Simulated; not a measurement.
Computed results, one entry a study.

### The antimonene bilayer (AB) under a gate

The cell holds 4 atoms: 4 Sb. Cell: a = 4.193 Å, b = 4.193 Å, c = 41.787 Å, α = 90.0°, β = 90.0°, γ = 120.0°. Regions: layer 1: antimonene, 2 atoms (2 Sb); layer 2: antimonene, 2 atoms (2 Sb). Vacuum lies along c.

```xyz
4
Lattice="4.1928 0.0000 0.0000 -2.0964 3.6311 0.0000 0.0000 0.0000 41.7869" Properties=species:S:1:pos:R:3
Sb    2.0964    1.2104   18.1500
Sb    0.0000    2.4207   19.7339
Sb    0.0000    0.0000   22.0530
Sb    2.0964    1.2104   23.6369
```

* method: plane-wave DFT, PBE-D3(BJ), built-in PAW (and 1 further level or step)
* program: unnamed code
* settings of one run: cutoff 420 eV, 72×72×1 k-mesh, Fermi-Dirac occupations, smearing width 0.02585 eV, 2 layers, stack antimonene bilayer (AB), gates one, above, added electrons 0, PAW set soft 2, distance from the layer to a gate 5 Å
* cost: 13 runs, 30 min in all on 4 threads of Intel Xeon 6975P-C (Granite Rapids), shared host (the runs of this entry)
* notes: The program’s warnings: xc potential rough in thin density. Spin-orbit coupling is left out, which matters for the bands of elements this heavy.
* gap with uncharged gates: 0.138 eV
* gate voltage at 10×10¹³ holes per cm²: -7.15 V
* gate voltage at 10×10¹³ electrons per cm²: +6.45 V
* total capacitance near 6.5×10¹³ holes per cm²: 2.22 µF/cm²

Putting 10×10¹³ holes per cm² on the layer takes -7.15 V on the gate; how far the Fermi level moves against the bands is taken for single layers without spin and with an even electron count alone. Plates 5 Å apart would give 1.77 µF/cm² in vacuum; the computed total runs from 2.2 to 2.55 µF/cm². A value over that of the plates means that the screening charge has its centre outside the outer atoms; a low density of states works the other way.

[Logs are printed without paths, hosts, clocks, repeated set-up lines and the standing remarks that a program may print on its own settings, such as how far it seeks lower states.]

[Hosts, paths, dates, database ids (printed as entryN), source tags and the programs' standing remarks are cut or masked in the printed files.]

[Maps of the electrostatic potential energy from the program leave out the sawtooth potential of an applied field or a dipole correction, so their vacuum need not be flat; planar profiles and work functions include it.]
